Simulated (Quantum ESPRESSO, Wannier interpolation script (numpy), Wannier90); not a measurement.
# Spin Hall response of 2H TaSe2 monolayer, part 3 of 3

Wanted: a Wannier model of 2H TaSe2 monolayer with spin–orbit coupling and its spin Hall conductivity.

Quantum ESPRESSO and Wannier90; PBE, plane waves, spinors with spin–orbit coupling; Wannier interpolation.

So far. Step 3 (Relaxation): Over 6 geometries the lattice constant goes from 3.479 to 3.463 Å and the thickness between the outer atoms from 3.34 to 3.36 Å; the total force ends at 0.0069 eV/Å. Step 4 (The state with spin–orbit coupling): The run, held to time reversal, converged; its Fermi energy lies at 1.07 eV on this program's zero.

### 10. Interpolation on dense meshes

Level of this step: Wannier interpolation of PBE plane-wave DFT on spinors with spin-orbit coupling, PseudoDojo norm-conserving fully relativistic potentials; rigid bands, intrinsic parts (Wannier interpolation script (numpy)).

The spin Berry curvature peaks sharply where spin–orbit coupling splits states near the Fermi energy, so the sum is repeated on finer meshes, and a temperature smooths the occupation step.

A script takes Wannier90's subspace and gauge as they are, with no iterations of its own, and reads the exact spin matrices. Pairs of states closer than 0.02 eV are damped in the spin and orbital sums (the key broadening serves the optics alone). Meshes are rounded to multiples of the Wannier mesh, and the results are averaged over the point group, which imposes its zeros and equalities. The cell holds 16.8 Å along the normal, vacuum included. Logs give S/cm of that cell; tables and results give the sheet's conductance, and components with a current or field along the normal have no meaning.

Input file berry.in:

```
seed = w
model = wannier90
reduce_mesh = true
fermi_energy = 1.07235
temperature = 300
threads = 4
electrons = 17
meshes = 55 55 1  115 115 1  175 175 1
outer_window = -13.18 21.96
frozen_window = -13.18 4.07
broadening = 0.1
plane = -0.5 -0.5 -0.0  1 0 0  0 1 0
plane_points = 61
node_window = 0.2
node_mesh = 14
```

Launch:

```sh
python berry.py berry.in
```

The log of the run:

```text
Wannier interpolation of Berry-phase quantities

 bands 94, functions 28, k-points 25 (5 5 1), neighbours 8
 states in the outer window: 76 to 92; frozen: 20 to 22
 subspace: Omega_I = 36.2263 A^2 [...]; least singular value of the projections 2.85e-01; [...]; share on the trial orbitals 0.9570
 total spread 42.2519 A^2
   n      centre (A)                     spread (A^2)
   1   -0.2508    0.1430    8.3800     2.0313
   2   -0.2508    0.1431    8.3800     2.0312
   3   -0.0009    0.0016    8.3800     1.9360
   4   -0.0009    0.0016    8.3800     1.9360
   5    0.0000    0.0298    8.3800     1.2383
   6    0.0000    0.0298    8.3800     1.2383
[...]
sums are averaged over 24 operations of the point group (12 with time reversal)
 Fermi level of the model for 17 electrons at 300 K: 1.0490 eV (-23 meV from the typed one)
 model ready after 1 s

 anomalous Hall conductivity at the Fermi level (S/cm)
   mesh            T = 0: yz          zx          xy    |  T: yz          zx          xy       seconds   points summed
   55   55    1          0.0         0.0         0.0  |         0.0         0.0         0.0       0.9      3025
  115  115    1          0.0         0.0         0.0  |         0.0         0.0         0.0       0.4      1400
  175  175    1          0.0         0.0         0.0  |         0.0         0.0         0.0       1.0      3000
 mesh 55 55 1: spin Hall z:xy x:yz y:zx     -45.9      10.8       3.9; orbital     193.8     -20.6     178.7; Nernst   0.000   0.000   0.000
 mesh 115 115 1: spin Hall z:xy x:yz y:zx     -46.4      10.8       3.9; orbital     194.3     -21.7     176.0; Nernst   0.000   0.000   0.000
 mesh 175 175 1: spin Hall z:xy x:yz y:zx     -46.4      10.8       3.9; orbital     194.3     -21.7     176.0; Nernst   0.000   0.000   0.000
 largest part removed by the averaging on the shifted mesh 55 55 1 (noise of model and mesh): ahc 0, shc 0, ohc 2

 at the Fermi level, T = 300 K: states below 17.000, density of states 2.339 /eV a cell
[...]
plasma energies xx yy zz (eV):    2.166    2.166    0.000
[...]
spin Hall conductivity ((hbar/e) S/cm); rows current, columns field
   x         0.0        0.0        0.0
             0.0        0.0       10.8
             0.0       -3.9        0.0
   y         0.0        0.0      -10.8
             0.0        0.0        0.0
             3.9        0.0        0.0
   z         0.0      -46.4        0.0
            46.4        0.0        0.0
             0.0        0.0        0.0
 orbital (atom-centred) Hall conductivity ((hbar/e) S/cm); rows current, columns field
   x         0.0        0.0        0.0
             0.0        0.0      -21.7
             0.0     -176.0        0.0
   y         0.0        0.0       21.7
             0.0        0.0        0.0
           176.0        0.0        0.0
   z         0.0      194.3        0.0
          -194.3        0.0        0.0
             0.0        0.0        0.0
[...]
curvature map on 61 x 61 points: largest |Omega| x y z (A^2)        0.0        0.0        4.8

 touching points of neighbouring bands within 0.2 eV: 0 found (0 s; the search isn't exhaustive)
    k (fractional)              lower band  E-EF (eV)  Chern number

 done after 5 s
```

Run time: 5 s. Hardware: 4 threads of Intel Xeon 6975P-C (Granite Rapids), shared host; peak memory 0.19 GiB; 12 s of CPU time.

Counting electrons on the dense mesh moves the Fermi energy by -23 meV from the typed one; the mesh and smearing of the self-consistent run and the miss of the model all enter. All sums of the script use the moved value.

The model follows the run's bands within 1.5 eV of the Fermi energy to 27 meV r.m.s. and 79 meV at worst, inside the 50 and 400 meV that were set as limits.

On the meshes from coarse to fine the spin Hall component z:xy at 300 K reads -0.199, -0.201 and -0.201 (hbar/e) e²/h. The last step changes it by under 1 %, so at the Fermi energy the sum has settled for this model.

T = 300 K, mesh [175, 175, 1]. Spin Hall conductivity, z:xy against shift of the Fermi energy, zero at the neutral filling:

shift of the Fermi energy (eV), spin Hall conductivity, z:xy ((hbar/e) e²/h) and a bar from the least value:
```
    -1.50      0.024 #######
    -1.40     -0.010 ######
    -1.30      0.071 ########
    -1.20      0.231 ############
    -1.10      0.567 ######################
    -1.00      0.856 ##############################
    -0.90      0.656 ########################
    -0.80      0.270 #############
    -0.65      0.051 #######
    -0.55      0.048 #######
    -0.45      0.045 #######
    -0.35     -0.008 ######
    -0.25     -0.114 ###
    -0.15     -0.183 #
    -0.05     -0.207 
     0.00     -0.201 
     0.05     -0.184 #
     0.15     -0.162 #
     0.25     -0.155 #
     0.35     -0.159 #
     0.45     -0.170 #
     0.55     -0.154 #
     0.65     -0.110 ###
     0.80     -0.023 #####
     0.90      0.027 #######
     1.00      0.033 #######
     1.10      0.033 #######
     1.20      0.033 #######
     1.30      0.033 #######
     1.40      0.033 #######
     1.50      0.033 #######
```

Sign(Ω) log10(1 + |Ω|/Å²), Ω along z of the filled states over k along [1.0, 0.0, 0.0] and k along [0.0, 1.0, 0.0].

Values, 12 rows by 16 columns, each cell a mean:
```
 0.005 -0.225 -0.206 -0.124 -0.131 -0.157 -0.245 -0.202  0.202  0.055 -0.068 -0.456 -0.424 -0.287  0.004  0.135
 0.120  0.095 -0.206 -0.470 -0.452 -0.475 -0.483 -0.179  0.177  0.186 -0.146 -0.494 -0.444 -0.454 -0.463 -0.101
 0.088  0.386  0.329 -0.064 -0.473 -0.540 -0.519 -0.237  0.235  0.441  0.181 -0.294 -0.446 -0.435 -0.452 -0.382
 0.095  0.349  0.607  0.489  0.039 -0.244 -0.308 -0.194  0.215  0.538  0.479  0.260 -0.165 -0.456 -0.514 -0.437
 0.096  0.405  0.600  0.568  0.333  0.113 -0.040 -0.041  0.122  0.343  0.499  0.531  0.387  0.144 -0.064  0.049
 0.191  0.197  0.267  0.315  0.209  0.118  0.031  0.019  0.055  0.139  0.213  0.324  0.290  0.231  0.171  0.122
-0.122 -0.171 -0.231 -0.290 -0.324 -0.213 -0.139 -0.055 -0.019 -0.031 -0.118 -0.209 -0.315 -0.267 -0.197 -0.191
-0.049  0.064 -0.144 -0.387 -0.531 -0.499 -0.343 -0.122  0.041  0.040 -0.113 -0.333 -0.568 -0.600 -0.405 -0.096
 0.437  0.514  0.456  0.165 -0.260 -0.479 -0.538 -0.215  0.194  0.308  0.244 -0.039 -0.489 -0.607 -0.349 -0.095
 0.382  0.452  0.435  0.446  0.294 -0.181 -0.441 -0.235  0.237  0.519  0.540  0.473  0.064 -0.329 -0.386 -0.088
 0.101  0.463  0.454  0.444  0.494  0.146 -0.186 -0.177  0.179  0.483  0.475  0.452  0.470  0.206 -0.095 -0.120
-0.135 -0.004  0.287  0.424  0.456  0.068 -0.055 -0.202  0.202  0.245  0.157  0.131  0.124  0.206  0.225 -0.005
```
Columns: k along [1.0, 0.0, 0.0] from -0.5 to 0.5; rows upwards: k along [0.0, 1.0, 0.0] from -0.5 to 0.5.

### 11. Spin Hall conductivity by postw90

postw90 gives one component by its own formula, as a check of size and sign.

Input file w.win:

```
(the same file with)
berry = true
berry_task = shc
shc_method = qiao
berry_kmesh = 50 50 1
shc_alpha = 1
shc_beta = 2
shc_gamma = 3
kubo_adpt_smr = false
kubo_smr_fixed_en_width = 0.1
fermi_energy_min = 0.0724
fermi_energy_max = 2.0724
fermi_energy_step = 0.1
```

Launch:

```sh
OMP_NUM_THREADS=1 mpirun -n 4 postw90.x w > shc.out
```

The log of the run:

```text
[excerpt: banners, tables of k-points and intermediate centres left out]
                                    SYSTEM
                                    ------
                              Lattice Vectors (Ang)
                    a_1     3.462890   0.000000   0.000000
                    a_2    -1.731445   2.998951   0.000000
                    a_3     0.000000   0.000000  16.760000
                   Unit Cell Volume:     174.05319  (Ang^3)
                        Reciprocal-Space Vectors (Ang^-1)
                    b_1     1.814434   1.047564  -0.000000
                    b_2     0.000000   2.095128   0.000000
                    b_3     0.000000  -0.000000   0.374892
 *----------------------------------------------------------------------------*
 |   Site       Fractional Coordinate          Cartesian Coordinate (Ang)     |
 +----------------------------------------------------------------------------+
 | ta   1   0.00000   0.00000   0.50000   |    0.00000   0.00000   8.38000    |
 | se   1   0.33333   0.66667   0.60023   |   -0.00000   1.99930  10.05992    |
 | se   2   0.33333   0.66667   0.39977   |   -0.00000   1.99930   6.70008    |
 *----------------------------------------------------------------------------*
 *-------------------------------- POSTW90 -----------------------------------*
 |  Number of Wannier Functions               :                28             |
 |  Number of electrons per state             :                 1             |
 |  Scissor shift applied to conduction bands :             0.000             |
 |  Number of valence bands                   :       not defined             |
 |  Fermi energy     :      21 steps from    0.072 to    2.072 eV             |
 |  Output verbosity (1=low, 5=high)          :                 1             |
[... cut ...]
 | Completeness relation is fully satisfied [Eq. (B1), PRB 56, 12847 (1997)]  |
 +----------------------------------------------------------------------------+
 |                  b_k Vectors (Ang^-1) and Weights (Ang^2)                  |
 |                  ----------------------------------------                  |
 |            No.         b_k(x)      b_k(y)      b_k(z)        w_b           |
 |            ---        --------------------------------     --------        |
 +----------------------------------------------------------------------------+
 |                           b_k Directions (Ang^-1)                          |
 |                           -----------------------                          |
 |            No.           x           y           z                         |
 |            ---        --------------------------------                     |
 +----------------------------------------------------------------------------+
 Reading restart information from file w.chk :
 written on   at 00:41:03 ... done
 Reading overlaps from w.mmn in get_AA_R
 Computed and read Wannier centres different. This can happen for guiding_centres=T
 Reading spin matrices from w.spn in get_SS_R : Created
 Reading spin matrices from w.spn in get_SHC_R : Created
 Reading overlaps from w.mmn in get_SHC_R
 Properties calculated in module  b e r r y
   * Spin Hall Conductivity
     Qiao's SHC (Phys.Rev.B 98.214402)
     Fermi energy scan
 Calculation started
   k-points       wall      diff
 Interpolation grid: 50 50 1
 Using fixed smearing
       fixed smearing width    0.100 eV
 Output data files related to Spin Hall conductivity:
   * w-shc-fermiscan.dat
 All done: postw90 exiting
```

T = 0 K, mesh [50, 50, 1]. Spin Hall conductivity, z:xy against shift of the Fermi energy, zero at the Fermi energy typed for the model:

```csv
shift of the Fermi energy (eV),"spin Hall conductivity, z:xy ((hbar/e) e²/h)"
-1.000,0.815
-0.900,0.545
-0.800,0.156
-0.700,0.035
-0.600,0.035
-0.500,0.041
-0.400,0.016
-0.300,-0.095
-0.200,-0.175
-0.100,-0.218
0.000,-0.205
0.100,-0.171
0.200,-0.17
0.300,-0.169
0.400,-0.187
0.500,-0.185
0.600,-0.133
0.700,-0.084
0.800,-0.017
0.900,0.016
1.000,0.016
```

The scan is centred on the Fermi energy typed for the model. At zero temperature and on this coarse mesh it is a rough check: at zero shift it gives -0.205 against -0.201 from the script's dense sum, whose Fermi energy is moved by -23 meV.

### 12. By hand

The log gives -46.4 (ħ/e) × S/cm for a cell 16.76 Å high. A sheet's conductance is that value times the height: -46.4 S/cm × 16.76×10⁻⁸ cm = -0.778×10⁻⁵ S. One quantum is e²/h = 3.874×10⁻⁵ S, so the sheet carries -0.201 (ħ/e) × e²/h, whatever the vacuum.

### 13. Summary of results

```json
{
 "spin Hall conductivity z:xy (spin:current,field) at 300 K": "-0.201 (hbar/e) e²/h",
 "Wannier functions": "28, miss along the path 27 meV r.m.s. near the Fermi energy"
}
```

**Reading.** The spin Hall conductivity z:xy is -0.201 (hbar/e) e²/h. The curvature on the map reaches about 4.8 Å². Only the intrinsic part is computed; wherever there are carriers, scattering adds side-jump and skew parts of either sign.

[Logs and program files are shortened in this print: banners, set-up blocks, solver, clock and traceback lines can be left out without a mark of their own.]

[Logs are printed without paths, hosts, clocks, repeated set-up lines and the standing remarks that a program may print on its own settings, such as how far it seeks lower states.]

[Hosts, paths, dates, database ids (printed as entryN), source tags and the programs' standing remarks are cut or masked in the printed files.]

[Where a cell is said to come from a database of computed structures, the database is the Materials Project.]

[Lattice constants of own cells that a recipe calls measured were typed without a cited source.]

[This study's Quantum ESPRESSO runs used version 7.5.]
